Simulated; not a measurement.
# SnGe (model cell, started as rocksalt type): a soft mode frozen in, part 2 of 3

Aim: this structure of SnGe (model cell, started as rocksalt type) is to be tested for unstable modes, and one is followed downhill.

DFT PBEsol, scalar-relativistic, plane waves, PAW.

So far, highest frequency on the path or at a solved wavevector (cm⁻¹): step 2 (the dispersion) 159. Also lowest frequency on the path (cm⁻¹): step 2 -19.9.

The structure was built from a prototype and need not be the compound's stable phase.

## 4. The mode frozen in, largest atomic shift 0.22 Å

The atoms are moved along the unstable eigenvector, the largest shift by 0.22 Å, with the cell fixed.

The input, input.yaml:

```yaml
crystal:
  lattice:
    - [0.0, -2.8519116412, -2.8519116412]
    - [0.0, 2.8519116412, -2.8519116412]
    - [5.7038232824, 0.0, 0.0]
  atoms:
    - { symbol: Sn, position: [0.5505035537, 0.5166286215, 0.5] }
    - { symbol: Sn, position: [-0.0505035537, -0.0166286215, 0.0] }
    - { symbol: Ge, position: [0.4481890644, 0.4829409145, 0.0] }
    - { symbol: Ge, position: [0.0518109356, 0.0170590855, 0.5] }
kpoints:
  mp_grid: { grid: [10, 10, 6] }
hamiltonian:
  xc: pbesol
scf:
  occupations: { method: methfessel_paxton, width: 0.15 }
output:
  forces: true
  stress: true
  eigenvalues: true
```

Run with:

```bash
$ dft run input.yaml --threads 4 --pin off --max-ram 7168MiB --backend cpu --events-out ev --progress --plain --runs-dir out
```

Numbers of over 12 decimals in the logs are rounded to 6 here.

Output:

```text
[...]
Crystal: 4 atoms, lattice volume = 92.783 Å³
Basis set: ecut = 420 eV, 1827 PW (Γ), exchange–correlation on 54×54×80 points (8 copies of the dense FFT grid, shifted against one another)
Bands: 34, of which v1, the nominal top of the filled ones, is band 28 counted from 1 (27 counted from 0)
Symmetry: 4 space group operations
[...]
k-points: 208 of 600
[...]
k-point 0: bands = [... 24 lower, 7.8626, 8.0349, 10.0062, 10.3672, 10.6107, 10.8486, 13.6131, 16.2633, ... 2 higher]
  k-point 1: bands = [... 24 lower, 7.9637, 8.1503, 8.9596, 10.1443, 10.3248, 12.1799, 13.6279, 14.9582, ... 2 higher]
  k-point 2: bands = [... 24 lower, 7.8807, 8.4282, 8.5134, 9.5962, 9.6922, 12.4078, 13.8208, 14.1295, ... 2 higher]
  k-point 207: bands = [... 24 lower, 6.1371, 6.1371, 6.2096, 6.2096, 12.8570, 12.8570, 13.3109, 13.3109, ... 2 higher]
[key lines of the parts left out:]
SCF converged after 8 iterations
Free energy (F): -20406.033624 eV
Fermi energy:    10.455174 eV
P = ⅓ Tr σ = -0.2101 GPa (-2.101 kbar)
```

Run time: 18 s. Hardware: 4 threads of Arm Neoverse N1, shared host; peak memory 0.72 GiB; 68 s of CPU time.

Numbers from this step:

| Item | Value |
| --- | --- |
| pressure | -0.2101 GPa |
| energy from the undistorted cell | -0.925 meV/atom |

The energy, extrapolated to zero smearing, is -0.93 meV/atom against the undistorted cell.

The run ends at a pressure of -0.21 GPa, with forces up to 0.013 eV/Å.

## 5. Energy along the mode, all amplitudes (two of the runs are shown above)

An imaginary frequency means negative curvature, so the energy should fall and then rise again as anharmonic terms take over.

This step gave:

- depth at the lowest point sampled: 0.925 meV/atom
- largest atomic shift at that point: 0.22 Å

Energy from the parent against largest atomic shift:

| largest atomic shift (Å) | energy from the parent (meV/atom) |
| --- | --- |
| 0.000 | 0 |
| 0.040 | -0.086 |
| 0.080 | -0.315 |
| 0.140 | -0.733 |
| 0.220 | -0.925 |
| 0.320 | 0.606 |
| 0.450 | 9.21 |

Displacement at unit largest shift by atom:

| atom | x (Å) | y (Å) | z (Å) | size |
| --- | --- | --- | --- | --- |
| Sn1 | 0.000 | -0.439 | -0.870 | 0.974 |
| Sn2 | 0.000 | 0.439 | 0.870 | 0.974 |
| Ge3 | 0.000 | 0.450 | 0.893 | 1.000 |
| Ge4 | 0.000 | -0.450 | -0.893 | 1.000 |

The lowest of the steps tried is at 0.22 Å, 0.925 meV/atom below the parent; the bottom of the well need not coincide with a step.

## 6. Relaxing from the distorted cell

Starting from the lowest point found, all atoms and the cell are let go, so that strain and other modes of the same symmetry can join in.

Changes to input.yaml since step 4:

```diff
@@ -20 +20,6 @@
   eigenvalues: true
+relax:
+  adjacent_minimum: "off"
+  f_tol: 0.002
+  max_steps: 120
+  cell: { stress_tol: 0.03 }
```

Output:

```text
[...]
Crystal: 4 atoms, lattice volume = 92.783 Å³
Basis set: ecut = 420 eV, 1827 PW (Γ), exchange–correlation on 54×54×80 points (8 copies of the dense FFT grid, shifted against one another)
Bands: 34, of which v1, the nominal top of the filled ones, is band 28 counted from 1 (27 counted from 0)
Symmetry: 4 space group operations
[...]
k-points: 208 of 600
[...]
SCF iter   1: F=—  HF=-20406.038388 eV  |F-HF|=—  |Δ(HF+E_count)|=         —  Δρ=2.54e-3  dr2=5.03e-3  ethr=1.77e-3  ⟨swp⟩=6.3  Hψ=28477  notcnv=0
[...]
SCF iter   8: F=-20406.033624 eV  HF=-20406.033624 eV  |F-HF|=1.77e-8  |Δ(HF+E_count)|=   6.64e-8  S|Δr|=    0.00e0  Δρ=4.45e-6  dr2=2.20e-8  ethr=1.79e-10  ⟨swp⟩=7.1  Hψ=29327  notcnv=0
SCF 1 converged in 8 iterations: F = -20406.033624 eV  dr2 = 2.20e-8
[...]
relax step   1: F+E_penalty+E_count = -20406.03362412 eV  Δ(F+E_penalty+E_count) = +0.000e0 eV  max|allowed force component| = 1.253e-2 eV/Å  Δτ_max = 0.0000 Å  P = -0.210 GPa  Ω = 92.783 Å³  (8 SCF iters, dr2 threshold 1.00e-7 eV, accepted)
Crystal: 4 atoms, lattice volume = 92.042 Å³
Basis set: ecut = 420 eV, 1823 PW (Γ), exchange–correlation on 54×54×80 points (8 copies of the dense FFT grid, shifted against one another)
[...]
SCF iter   5: F=-20406.042756 eV  HF=-20406.042756 eV  |F-HF|=1.26e-7  |Δ(HF+E_count)|=   2.49e-8  S|Δr|=    0.00e0  Δρ=8.19e-6  dr2=6.28e-8  ethr=7.14e-10  ⟨swp⟩=4.9  Hψ=22151  notcnv=0
SCF 2 converged in 5 iterations: F = -20406.042756 eV  dr2 = 6.28e-8
relax step   2: F+E_penalty+E_count = -20406.04275620 eV  Δ(F+E_penalty+E_count) = -9.132e-3 eV  max|allowed force component| = 1.768e-2 eV/Å  Δτ_max = 0.0185 Å  P = +0.252 GPa  Ω = 92.042 Å³  energy of the carried Pulay correction = +1.666e-4 eV  (5 SCF iters, dr2 threshold 4.00e-7 eV, accepted)
Crystal: 4 atoms, lattice volume = 91.572 Å³
Basis set: ecut = 420 eV, 1789 PW (Γ), exchange–correlation on 54×54×80 points (8 copies of the dense FFT grid, shifted against one another)
[...]
SCF iter   7: F=-20406.067018 eV  HF=-20406.067018 eV  |F-HF|=8.51e-10  |Δ(HF+E_count)|=   2.85e-7  S|Δr|=    0.00e0  Δρ=8.52e-6  dr2=7.17e-8  ethr=7.14e-10  ⟨swp⟩=5.6  Hψ=30479  notcnv=0
SCF 3 converged in 7 iterations: F = -20406.067018 eV  dr2 = 7.17e-8
relax step   3: F+E_penalty+E_count = -20406.06701783 eV  Δ(F+E_penalty+E_count) = -2.426e-2 eV  max|allowed force component| = 1.146e-1 eV/Å  Δτ_max = 0.1950 Å  P = +0.102 GPa  Ω = 91.572 Å³  energy of the carried Pulay correction = +2.729e-4 eV  (7 SCF iters, dr2 threshold 4.00e-7 eV, accepted)
[... from here on, the SCF cycles and remarks between the steps are left out ...]
relax step   4: F+E_penalty+E_count = -20406.10725276 eV  Δ(F+E_penalty+E_count) = -4.023e-2 eV  max|allowed force component| = 7.626e-2 eV/Å  Δτ_max = 0.1968 Å  P = -0.212 GPa  Ω = 90.774 Å³  energy of the carried Pulay correction = +4.548e-4 eV  (7 SCF iters, dr2 threshold 4.00e-7 eV, accepted)
relax step   5: F+E_penalty+E_count = -20406.11558001 eV  Δ(F+E_penalty+E_count) = -8.327e-3 eV  max|allowed force component| = 1.670e-1 eV/Å  Δτ_max = 0.1556 Å  P = -0.072 GPa  Ω = 90.299 Å³  energy of the carried Pulay correction = +5.636e-4 eV  (7 SCF iters, dr2 threshold 4.00e-7 eV, accepted)
relax step   6: F+E_penalty+E_count = -20406.08331691 eV  Δ(F+E_penalty+E_count) = +3.226e-2 eV  max|allowed force component| = 1.552e-1 eV/Å  Δτ_max = 0.1968 Å  P = -0.051 GPa  Ω = 90.842 Å³  energy of the carried Pulay correction = +4.392e-4 eV  (7 SCF iters, dr2 threshold 4.00e-7 eV, rejected (line search))
relax step   7: F+E_penalty+E_count = -20406.12413889 eV  Δ(F+E_penalty+E_count) = -8.559e-3 eV  max|allowed force component| = 2.006e-2 eV/Å  Δτ_max = 0.0958 Å  P = -0.139 GPa  Ω = 90.546 Å³  energy of the carried Pulay correction = +5.069e-4 eV  (11 SCF iters, accepted)
relax step   8: F+E_penalty+E_count = -20406.12530045 eV  Δ(F+E_penalty+E_count) = -1.162e-3 eV  max|allowed force component| = 3.469e-2 eV/Å  Δτ_max = 0.0410 Å  P = +0.018 GPa  Ω = 90.233 Å³  energy of the carried Pulay correction = +5.790e-4 eV  (6 SCF iters, dr2 threshold 1.09e-7 eV, accepted)
relax step   9: F+E_penalty+E_count = -20406.12592866 eV  Δ(F+E_penalty+E_count) = -6.282e-4 eV  max|allowed force component| = 2.818e-3 eV/Å  Δτ_max = 0.0153 Å  P = +0.013 GPa  Ω = 90.189 Å³  energy of the carried Pulay correction = +5.891e-4 eV  (5 SCF iters, dr2 threshold 9.93e-8 eV, accepted)
relax step  10: F+E_penalty+E_count = -20406.12593473 eV  Δ(F+E_penalty+E_count) = -6.071e-6 eV  max|allowed force component| = 6.693e-4 eV/Å  Δτ_max = 0.0032 Å  P = -0.001 GPa  Ω = 90.212 Å³  energy of the carried Pulay correction = +5.838e-4 eV  (6 SCF iters, dr2 threshold 3.27e-9 eV, accepted)
Basis set: ecut = 420 eV, 1755 PW (Γ), exchange–correlation on 60×60×72 points (8 copies of the dense FFT grid, shifted against one another)
[...]
SCF iter   7: F=-20406.125847 eV  HF=-20406.125847 eV  |F-HF|=0.00e0  |Δ(HF+E_count)|=  1.46e-11  S|Δr|=    0.00e0  Δρ=8.59e-8  dr2=5.67e-12  ethr=1.00e-12  ⟨swp⟩=5.0  Hψ=31861  notcnv=0
SCF 11 converged in 7 iterations: F = -20406.125847 eV  dr2 = 5.67e-12
relax step  11: F+E_penalty+E_count = -20406.12584690 eV  Δ(F+E_penalty+E_count) = +8.783e-5 eV  max|allowed force component| = 1.301e-3 eV/Å  Δτ_max = 0.0000 Å  P = +0.003 GPa  Ω = 90.212 Å³  stress off target by 2.71e-2 GPa  SCF on the basis re-selected at this cell (its energy is not comparable with the rows above)  (7 SCF iters)
basis re-selected at this cell: Δ(F+E_penalty+E_count) = +8.783e-5 eV, ΔP = +0.004 GPa vs the last step (what re-selecting the basis moved, of the pressure what is left beyond the Pulay correction that the steps carried, after the strain that the cell walked since its last selection, with what the two solves' SCF thresholds leave and, on support functions, any second-order correction that the steps lacked; it is no measure of the basis error at this ecutwfc). The dense FFT grid was sized anew with the basis: this SCF ran on 30×30×36 points, the steps before it on 27×27×40, so part of this shift can come from that change (see relax.cell in the input reference). [rest of the remark cut]
SCF converged after 7 iterations
[...]
Free energy (F): -20406.125847 eV
[...]
Internal energy: -20406.127122 eV  (E = F + TS)
E sigma→0 (E₀):  -20406.126166 eV
Entropy (-TS):   0.001275 eV (0.319 meV/atom)
Fermi energy:    10.964951 eV
Step filling:    the computed levels leave a gap of 0.0000 eV = 0.0 smearing widths at the electron count; against every level under it full and every level over it empty, smearing changes F+E_penalty+E_count by -0.387 meV and its σ→0 estimate by -0.706 meV
[...]
--- Forces (eV/Å), atoms counted from 1 ---
  atom   1  Sn     0.00000000    -0.00044495    -0.00130090
  atom   2  Sn     0.00000000     0.00044495     0.00130090
  atom   3  Ge     0.00000000     0.00040127    -0.00106767
  atom   4  Ge     0.00000000    -0.00040127     0.00106767
  max |Σ_I F_I| component: 2.17e-19 eV/Å
--- Stress (GPa, compression-positive) ---
       -0.011328       0.000000       0.000000
        0.000000      -0.002798      -0.011466
        0.000000      -0.011466       0.022715
  P = ⅓ Tr σ = 0.0029 GPa (0.029 kbar)
--- Band table (eV; the first three rows and the last of 208) ---
  k-point 0: bands = [... 24 lower, 6.6020, 8.8453, 9.2346, 11.4912, 11.7078, 12.7094, 13.5601, 14.9704, ... 2 higher]
  k-point 1: bands = [... 24 lower, 7.0864, 8.9080, 9.2540, 10.3472, 10.7268, 13.9949, 14.7623, 15.0867, ... 2 higher]
  k-point 2: bands = [... 24 lower, 9.0619, 9.0973, 9.1164, 9.2736, 9.5494, 14.3689, 14.3707, 14.5286, ... 2 higher]
  k-point 207: bands = [... 24 lower, 5.8755, 5.8755, 6.8386, 6.8386, 14.1656, 14.1656, 15.4049, 15.4049, ... 2 higher]
--- Relaxed structure (10 steps of the walk, 9 accepted, 1 SCFs on fresh bases) ---
  F+E_penalty+E_count = -20406.12584690 eV   max|allowed force component| = 1.301e-3 eV/Å   (the final SCF, on the basis selected at the relaxed cell)
  cell:  # Å, volume = 90.2118 Å³
    - [0.0, -2.845178, -3.021556]
    - [0.0, 2.844364, -3.020742]
    - [5.248244, 0.0, 0.0]
  atoms:
    - { symbol: Sn, position: [0.605775, 0.606089, 0.5] }
    - { symbol: Sn, position: [-0.105775, -0.106089, 0.0] }
    - { symbol: Ge, position: [0.376112, 0.375825, 0.0] }
    - { symbol: Ge, position: [0.123888, 0.124175, 0.5] }
```

Elapsed: 3.4 min, on 4 threads; peak memory 0.78 GiB.

Relaxation path:

| step | energy less that of the first step (eV) | largest force component (eV/Å) | pressure (GPa) | volume (Å³) |
| --- | --- | --- | --- | --- |
| 1 | 0.0000 | 0.0125 | -0.21 | 92.78 |
| 2 | -0.0091 | 0.0177 | 0.25 | 92.04 |
| 3 | -0.0334 | 0.1146 | 0.10 | 91.57 |
| 4 | -0.0736 | 0.0763 | -0.21 | 90.77 |
| 5 | -0.0820 | 0.1670 | -0.07 | 90.30 |
| 6 | -0.0497 | 0.1552 | -0.05 | 90.84 |
| 7 | -0.0905 | 0.0201 | -0.14 | 90.55 |
| 8 | -0.0917 | 0.0347 | 0.02 | 90.23 |
| 9 | -0.0923 | 0.0028 | 0.01 | 90.19 |
| 10 | -0.0923 | 0.0007 | 0.00 | 90.21 |
| 11* | -0.0922 | 0.0013 | 0.00 | 90.21 |

Relaxation steps marked * repeat the geometry before them on a plane-wave basis chosen anew for their cell, so energy and pressure can jump there. Relaxation step 6 was tried and not accepted.

Forces are held to the 4 operations that the run works with; a distortion that breaks them can't arise in this run.

| cell as run | before | after | change |
| --- | --- | --- | --- |
| a (Å) | 4.033 | 4.150 | +2.9 % |
| b (Å) | 4.033 | 4.149 | +2.9 % |
| c (Å) | 5.704 | 5.248 | -8.0 % |
| γ (°) | 90.00 | 86.56 | -3.8 % |
| volume (Å³/atom) | 23.20 | 22.55 | -2.8 % |

The atoms that moved most (Å, as changes of fractional coordinates times the final cell):

| atom | dx | dy | dz | length |
| --- | --- | --- | --- | --- |
| Ge3 | 0.000 | -0.100 | 0.541 | 0.550 |
| Ge4 | 0.000 | 0.100 | -0.541 | 0.550 |
| Sn1 | 0.000 | 0.097 | -0.437 | 0.448 |
| Sn2 | 0.000 | -0.097 | 0.437 | 0.448 |

Final coordinates:

```cif
data_structure
_symmetry_space_group_name_H-M 'P 1'
_symmetry_Int_Tables_number 1
_cell_length_a 4.1503
_cell_length_b 4.1491
_cell_length_c 5.2482
_cell_angle_alpha 90.000
_cell_angle_beta 90.000
_cell_angle_gamma 86.555
_cell_volume 90.21
loop_
_atom_site_label
_atom_site_type_symbol
_atom_site_fract_x
_atom_site_fract_y
_atom_site_fract_z
_atom_site_occupancy
Sn1 Sn 0.60577 0.60609 0.50000 1
Sn2 Sn 0.89423 0.89391 0.00000 1
Ge3 Ge 0.37611 0.37583 0.00000 1
Ge4 Ge 0.12389 0.12417 0.50000 1
```

Numbers from this step:

| Quantity | Value |
| --- | --- |
| pressure | 0.002863 GPa |
| volume per atom | 22.55 Å³ |

The distorted start has space group P2_1/m; the relaxation ends in Cmcm.

## 7. The new phase in its own primitive cell

The relaxed structure is symmetrised, reduced to its primitive cell and relaxed tightly, as its phonons need.

input.yaml, the sections that differ from step 6:

```yaml
crystal:
  lattice:
    - [2.8447708557, -3.0211492079, 0.0]
    - [2.8447708557, 3.0211492079, 0.0]
    - [0.0, 0.0, 5.2482438941]
  atoms:
    - { symbol: Sn, position: [0.355774826, 0.644225174, 0.25] }
    - { symbol: Sn, position: [0.644225174, 0.355774826, 0.75] }
    - { symbol: Ge, position: [0.1258115189, 0.8741884811, 0.75] }
    - { symbol: Ge, position: [0.8741884811, 0.1258115189, 0.25] }
kpoints:
  mp_grid: { grid: [10, 10, 8] }
relax:
  adjacent_minimum: "off"
  f_tol: 0.001
  max_steps: 60
  cell: { stress_tol: 0.01 }
# hamiltonian, scf, output: as in step 6
```

Output:

```text
[...]
Crystal: 4 atoms, lattice volume = 90.212 Å³
Basis set: ecut = 420 eV, 1755 PW (Γ), exchange–correlation on 60×60×72 points (8 copies of the dense FFT grid, shifted against one another)
Bands: 34, of which v1, the nominal top of the filled ones, is band 28 counted from 1 (27 counted from 0)
Symmetry: 8 space group operations
[...]
k-points: 155 of 800
[...]
cell:  # Å, volume = 90.3316 Å³
    - [2.824061, -3.044418, 9.978033231103518e-19]
    - [2.824061, 3.044418, 9.97803323110272e-19]
    - [1.8408214452611184e-18, 0, 5.253290]
  atoms:
    - { symbol: Sn, position: [0.356587, 0.643413, 0.25] }
    - { symbol: Sn, position: [0.643413, 0.356587, 0.75] }
    - { symbol: Ge, position: [0.113578, 0.886422, 0.75] }
    - { symbol: Ge, position: [0.886422, 0.113578, 0.25] }
[key lines of the parts left out:]
SCF converged after 7 iterations
Free energy (F): -20406.126538 eV
Fermi energy:    10.913073 eV
P = ⅓ Tr σ = -0.0004 GPa (-0.004 kbar)
```

It took 1.9 min on 4 threads; peak memory 0.68 GiB.

The steps of the relaxation:

| step | energy less that of the first step (eV) | largest force component (eV/Å) | pressure (GPa) | volume (Å³) |
| --- | --- | --- | --- | --- |
| 1 | 0.0000 | 0.0806 | -0.02 | 90.21 |
| 2 | -0.0042 | 0.0143 | -0.09 | 90.40 |
| 3 | -0.0057 | 0.0225 | -0.02 | 90.27 |
| 4 | -0.0062 | 0.0188 | 0.03 | 90.21 |
| 5 | -0.0068 | 0.0113 | 0.07 | 90.19 |
| 6 | -0.0073 | 0.0040 | -0.03 | 90.36 |
| 7 | -0.0073 | 0.0003 | 0.01 | 90.31 |
| 8 | -0.0073 | 0.0005 | -0.01 | 90.34 |
| 9 | -0.0073 | 0.0001 | 0.00 | 90.33 |
| 10* | -0.0073 | 0.0001 | 0.00 | 90.33 |

Relaxation steps marked * repeat the geometry before them on a plane-wave basis chosen anew for their cell, so energy and pressure can jump there.

The run keeps the 8 symmetry operations that it works with, so distortions that break them were not tested.

| conventional cell, symmetrised | before | after | change |
| --- | --- | --- | --- |
| a (Å) | 5.690 | 5.648 | -0.7 % |
| b (Å) | 6.042 | 6.089 | +0.8 % |
| c (Å) | 5.248 | 5.253 | +0.1 % |
| volume (Å³/atom) | 22.55 | 22.58 | +0.1 % |

The atoms that moved most (Å, as changes of fractional coordinates times the final cell):

| atom | dx | dy | dz | length |
| --- | --- | --- | --- | --- |
| Ge3 | 0.000 | 0.074 | 0.000 | 0.074 |
| Ge4 | 0.000 | -0.074 | 0.000 | 0.074 |

Final coordinates:

```cif
data_structure
_symmetry_space_group_name_H-M 'P 1'
_symmetry_Int_Tables_number 1
_cell_length_a 4.1526
_cell_length_b 4.1526
_cell_length_c 5.2533
_cell_angle_alpha 90.000
_cell_angle_beta 90.000
_cell_angle_gamma 94.301
_cell_volume 90.33
loop_
_atom_site_label
_atom_site_type_symbol
_atom_site_fract_x
_atom_site_fract_y
_atom_site_fract_z
_atom_site_occupancy
Sn1 Sn 0.35659 0.64341 0.25000 1
Sn2 Sn 0.64341 0.35659 0.75000 1
Ge3 Ge 0.11358 0.88642 0.75000 1
Ge4 Ge 0.88642 0.11358 0.25000 1
```

This step gave:

```
pressure        : -3.95e-4 GPa
volume per atom : 22.58 Å³
```

The largest force component left is 0.078 meV/Å and the pressure is 0.000 GPa, within the tolerances set. The cell now holds 22.58 Å³/atom.

(Part 2 of 3 ends here.)

[Logs are printed without paths, hosts, clocks, repeated set-up lines and the standing remarks that a program may print on its own settings, such as how far it seeks lower states.]

[Hosts, paths, dates, database ids (printed as entryN), source tags and the programs' standing remarks are cut or masked in the printed files.]
